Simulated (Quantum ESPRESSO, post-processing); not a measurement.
# ZrO2 (fluorite type): gap and tunnelling decay against the lattice constant, part 5 of 5

How does squeezing or stretching ZrO2 (fluorite type) change its quality as a tunnel barrier?

Quantum ESPRESSO 7.5; plane-wave DFT, PBE, GBRV ultrasoft pseudopotentials.

So far. Step 6 (Self-consistent run, a = 4.966 Å): The run needed 12 iterations to bring the estimated error under 1e-09 Ry.

**18. Ground state, a = 5.427 Å**

a8.scf.in reads:

```
&control
  prefix = 'a8.scf'
  outdir = './out'
  pseudo_dir = './pseudo'
  calculation = 'scf'
  tprnfor = .true.
/
&system
  ibrav = 0
  nat = 6
  ntyp = 2
  ecutwfc = 40
  ecutrho = 200
  occupations = 'fixed'
  nbnd = 28
/
&electrons
  conv_thr = 1e-09
  mixing_beta = 0.6
  electron_maxstep = 120
/
ATOMIC_SPECIES
  Zr  91.2240  zr_pbe_v1.uspp.F.UPF
  O   15.9990  o_pbe_v1.2.uspp.F.UPF
CELL_PARAMETERS angstrom
  3.83746850149939 0.00000000000000 0.00000000000000
  0.00000000000000 3.83746850149939 0.00000000000000
  0.00000000000000 0.00000000000000 5.42700000000000
ATOMIC_POSITIONS crystal
  Zr  0.000000000000 0.000000000000 0.000000000000
  O   0.500000000000 0.000000000000 0.250000000000
  O   0.000000000000 0.500000000000 0.250000000000
  Zr  0.500000000000 0.500000000000 0.500000000000
  O   0.500000000000 0.000000000000 0.750000000000
  O   0.000000000000 0.500000000000 0.750000000000
K_POINTS automatic
  6 6 6 0 0 0
```

Command:

```bash
OMP_NUM_THREADS=1 mpirun -n 4 pw.x -nk 4 -in a8.scf.in > a8.scf.out
```

What it wrote:

```text
[banner, memory and clock lines left out]
Program PWSCF v.7.5 starts
[...]
Message from routine setup:
[...]
number of electrons       =        48.00
     number of Kohn-Sham states=           28
     kinetic-energy cutoff     =      40.0000  Ry
     charge density cutoff     =     200.0000  Ry
[...]
number of k points=    40
[...]
Dense  grid:    25787 G-vectors     FFT dimensions: (  36,  36,  48)
[...]
negative rho (up, down):  1.251E-01 0.000E+00
     Starting wfcs are   42 randomized atomic wfcs
[...]
negative rho (up, down):  1.286E-01 0.000E+00
[...]
estimated scf accuracy    <       2.58044466 Ry
[...]
negative rho (up, down):  1.281E-01 0.000E+00
[...]
estimated scf accuracy    <       7.32435080 Ry
[...]
negative rho (up, down):  1.290E-01 0.000E+00
[...]
estimated scf accuracy    <       0.12767086 Ry
[...]
negative rho (up, down):  1.320E-01 0.000E+00
[...]
estimated scf accuracy    <       0.09192990 Ry
[...]
negative rho (up, down):  1.328E-01 0.000E+00
[...]
estimated scf accuracy    <       0.01164839 Ry
[...]
negative rho (up, down):  1.327E-01 0.000E+00
[...]
estimated scf accuracy    <       0.00641953 Ry
[...]
negative rho (up, down):  1.326E-01 0.000E+00
[...]
estimated scf accuracy    <       0.00003451 Ry
[...]
negative rho (up, down):  1.327E-01 0.000E+00
[...]
estimated scf accuracy    <       0.00009410 Ry
[...]
negative rho (up, down):  1.327E-01 0.000E+00
[...]
estimated scf accuracy    <       0.00003912 Ry
[...]
negative rho (up, down):  1.327E-01 0.000E+00
[...]
estimated scf accuracy    <       0.00000019 Ry
[...]
negative rho (up, down):  1.327E-01 0.000E+00
[...]
estimated scf accuracy    <       0.00000255 Ry
[...]
negative rho (up, down):  1.327E-01 0.000E+00
[...]
estimated scf accuracy    <       0.00000050 Ry
[...]
negative rho (up, down):  1.327E-01 0.000E+00
[...]
estimated scf accuracy    <       0.00000004 Ry
[...]
negative rho (up, down):  1.327E-01 0.000E+00
[...]
highest occupied, lowest unoccupied level (ev):     9.3450   12.1514
!    total energy              =    -328.30541757 Ry
     estimated scf accuracy    <          1.0E-09 Ry
[...]
one-electron contribution =     -71.07776519 Ry
     hartree contribution      =      60.61304169 Ry
     xc contribution           =     -64.36831349 Ry
     ewald contribution        =    -253.47238058 Ry
     convergence has been achieved in  14 iterations
     negative rho (up, down):  1.327E-01 0.000E+00
[...]
Total force =     0.000000     Total SCF correction =     0.000006
[...]
```

Wall time 13 s (4 MPI ranks of Intel Xeon Platinum 8488C (Sapphire Rapids), shared host); peak memory 0.38 GiB; 53 s of CPU time.

Numbers from this step:

| Property | Result |
| --- | --- |
| free energy | -4466.8228 eV |
| valence top, on the run's zero | 9.345 eV |
| conduction bottom, on the run's zero | 12.15 eV |
| gap by band count | 2.806 eV |

**19. Complex band structure, a = 5.427 Å**

a8.cbs.in reads:

```
&inputcond
  outdir = './out'
  prefixl = 'a8.scf'
  band_file = 'a8.cbs'
  ikind = 0
  ewind = 4.0
  epsproj = 1e-05
  nz1 = 7
  energy0 = 5.55
  denergy = -0.15
/
3
  0.00000000 0.00000000 1.00000000
  0.50000000 0.00000000 1.00000000
  0.50000000 0.50000000 1.00000000
45
```

Command:

```bash
OMP_NUM_THREADS=1 mpirun -n 4 pwcond.x -in a8.cbs.in > a8.cbs.out
```

What it wrote:

```text
[banner, memory and clock lines left out]
Program PWCOND v.7.5 starts
[citation notice left out]

[...]
./out/a8.scf.save/

[...]
negative rho (up, down):  1.327E-01 0.000E+00
     Reading collected, re-writing distributed wavefunctions

===== INPUT FILE containing the left lead =====

     GEOMETRY:

     lattice parameter (alat)  =       7.2518  a.u.
     the volume                =     539.3194 (a.u.)^3
     the cross section         =      52.5881 (a.u.)^2
     l of the unit cell        =       1.4142 (alat)
[...]
Left moving states:
   k1(2pi/a)   k2(2pi/a)   E-Ef (eV)
  -0.1239956   0.0000000   5.4000000
  -0.3223379   0.0000000   5.4000000
[... further energies and points left out ...]
---  E-Ef =   -0.9000000  k =    0.5000000   0.5000000
---  ie =         44  ik =          3
 Nchannels of the left tip =            0
 Right moving states:
   k1(2pi/a)   k2(2pi/a)   E-Ef (eV)
 Left moving states:
   k1(2pi/a)   k2(2pi/a)   E-Ef (eV)

---  E-Ef =   -1.0500000  k =    0.5000000   0.5000000
---  ie =         45  ik =          3
 Nchannels of the left tip =            0
 Right moving states:
   k1(2pi/a)   k2(2pi/a)   E-Ef (eV)
 Left moving states:
   k1(2pi/a)   k2(2pi/a)   E-Ef (eV)

[...]
```

Elapsed: 2.4 min, on 4 MPI ranks; peak memory 0.35 GiB.

The run finished, but its numbers are not taken as the system's. The fault: open channels inside the gap, a failure of the reduced basis.

**20. The series side by side**

Energy, gap and decay by lattice constant:

| a (Å) | energy over the lowest (eV a cell) | gap on the mesh (eV) | slowest κ at mid-gap (1/Å) | at k across | peak of κ at the zone centre (1/Å) |
| --- | --- | --- | --- | --- | --- |
| 4.813 | 1.912 | 3.80 | 0.271 | the zone centre | 0.271 |
| 4.890 | 1.014 | 3.68 | 0.272 | the zone centre | 0.272 |
| 4.966 | 0.427 | 3.57 | 0.272 | the zone centre | 0.272 |
| 5.043 | 0.098 | 3.44 | - | - | - |
| 5.120 | 0.000 | 3.32 | 0.270 | the zone centre | 0.270 |
| 5.197 | 0.102 | 3.19 | 0.269 | the zone centre | 0.269 |
| 5.274 | 0.378 | 3.06 | 0.267 | the zone centre | 0.268 |
| 5.350 | 0.795 | 2.93 | 0.265 | the zone centre | 0.265 |
| 5.427 | 1.345 | 2.81 | - | - | - |

**21. By hand**

Through 10 Å of barrier T ∝ exp(−2κd) is exp(−20 × 0.271) = 0.0044 at a = 4.813 Å and exp(−20 × 0.265) = 0.005 at 5.350 Å, interfaces aside.

**22. Outcome**

| Quantity | Value |
| --- | --- |
| lattice constant of least energy | 5.117 Å |
| at a = 4.813 Å: gap, slowest decay at mid-gap | 3.80 eV, 0.271 1/Å |
| at a = 4.890 Å: gap, slowest decay at mid-gap | 3.68 eV, 0.272 1/Å |
| at a = 4.966 Å: gap, slowest decay at mid-gap | 3.57 eV, 0.272 1/Å |
| at a = 5.120 Å: gap, slowest decay at mid-gap | 3.32 eV, 0.270 1/Å |
| at a = 5.197 Å: gap, slowest decay at mid-gap | 3.19 eV, 0.269 1/Å |
| at a = 5.274 Å: gap, slowest decay at mid-gap | 3.06 eV, 0.267 1/Å |
| at a = 5.350 Å: gap, slowest decay at mid-gap | 2.93 eV, 0.265 1/Å |

In words: At a = 5.120 Å, the point nearest the energy minimum, the gap is 3.32 eV and the slowest state decays with κ = 0.270 1/Å at mid-gap (PBE, GBRV ultrasoft). A third-order Birch-Murnaghan fit puts the least energy at a = 5.117 Å. As the lattice grows from 4.81 to 5.35 Å the gap falls (3.80 to 2.93 eV) and the slowest decay at mid-gap changes direction (0.271 to 0.265 1/Å). Of the three points across the current, the slowest decay belongs to the zone centre throughout. In a two-band model κ at mid-gap is 0.5123 √(m* E_g/4) with m* in electron masses; the values here ask for m* of 0.29 to 0.36, while κ/E_g runs from 0.071 to 0.090 1/(Å eV). κ at mid-gap is interpolated between grid points. Where the gap is indirect this mass is a fitting number, not a band mass. 2 of the lattice constants gave no usable decay constant. The strain is hydrostatic. Only three points across the current were solved, and the gap is that of the SCF mesh. A semilocal gap is too small, and so are decay constants deep inside it. Spin-orbit coupling is left out; depending on the atoms that carry the levels of interest, it can split and shift them by tens to hundreds of meV.

[Logs are printed without paths, hosts, clocks, repeated set-up lines and the standing remarks that a program may print on its own settings, such as how far it seeks lower states.]

[Hosts, paths, dates, database ids (printed as entryN), source tags and the programs' standing remarks are cut or masked in the printed files.]

[Maps of the electrostatic potential energy from the unnamed code leave out the sawtooth potential of an applied field or a dipole correction, so their vacuum need not be flat; planar profiles and work functions include it.]
